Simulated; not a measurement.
# F-CC-F chair under H-CC-H chair, AA': dipole of the cell against applied field, fitted and tested on a withheld row

System: F-CC-F chair under H-CC-H chair, AA', 2 F, 4 C and 2 H in the cell. Cell as run: a = 2.530, b = 2.530, c = 26.075 Å, angles 90.0, 90.0, 120.0°, 8 atoms. From the study “Stack of F-CC-F chair under H-CC-H chair, upper layer turned by 180° in a perpendicular field”.

Method: plane-wave DFT, LDA, built-in PAW; response to a field along the normal, atoms held. Semilocal functionals give gaps that are too small, and excitons are not included.

Computed values, one withheld:

| applied field (V/Å) | dipole of the cell (e·Å) |
| --- | --- |
| -0.3 | -0.0668 |
| -0.1 | ? |
| 0 | -0.0025 |
| 0.1 | 0.0204 |
| 0.5 | 0.1186 |

What dipole of the cell should the row at applied field = -0.1 V/Å hold? Fit a suitable law to the other rows.

**Law.** In a weak field the induced dipole is proportional to the field, so the points should lie on a straight line whose intercept is the permanent dipole. In symbols, p = c0 + c1 F, with dipole of the cell in e·Å.

**Fit.** Least squares on 4 rows: the means are 0.075 for F and 0.017425 for the value; the sums about the means are Sxx = 0.3275 and Sxy = 0.0761525. So c1 = Sxy/Sxx = 0.232527 and c0 = 0.017425 − c1 × 0.075 = -1.4504e-5.

| applied field (V/Å) | computed | fit | computed − fit |
| --- | --- | --- | --- |
| -0.3 | -0.0668 | -0.06977 | 0.00297 |
| 0 | -0.0025 | -0.00001 | -0.00249 |
| 0.1 | 0.0204 | 0.02324 | -0.00284 |
| 0.5 | 0.1186 | 0.11625 | 0.00235 |

The slope, 0.233 e Å²/V, is the response of the cell; times 14.40 eV Å it is a polarisability volume α of 3.35 Å³. Over the cell's area of 5.545 Å², 4πα/A = 7.59 Å, which in a slab model is d (1 − 1/ε).

**Prediction.** At applied field = -0.1 V/Å the law predicts -0.02327 e·Å. The computed value is -0.0243 e·Å, 0.00103 below the prediction (4.4 % of it). The row lies between fitted rows, so this is an interpolation. The miss is smaller than the rms residual of the fit, 0.00267.

Measured cost of this study's runs, whether or not they are used above (LDA, HC2F, 8 atoms, k-mesh 24×24×1, cutoff 420 eV), all on 2 threads of Arm Neoverse N1, shared host:

| run | runs | wall time |
| --- | --- | --- |
| SCF, bands and DOS | 2 | 1.8 to 2 min each |
| SCF and bands | 3 | 42 to 48 s each |

[Hosts, paths, dates, database ids (printed as entryN), source tags and the programs' standing remarks are cut or masked in the printed files.]

[Maps of the electrostatic potential energy from the program leave out the sawtooth potential of an applied field or a dipole correction, so their vacuum need not be flat; planar profiles and work functions include it.]
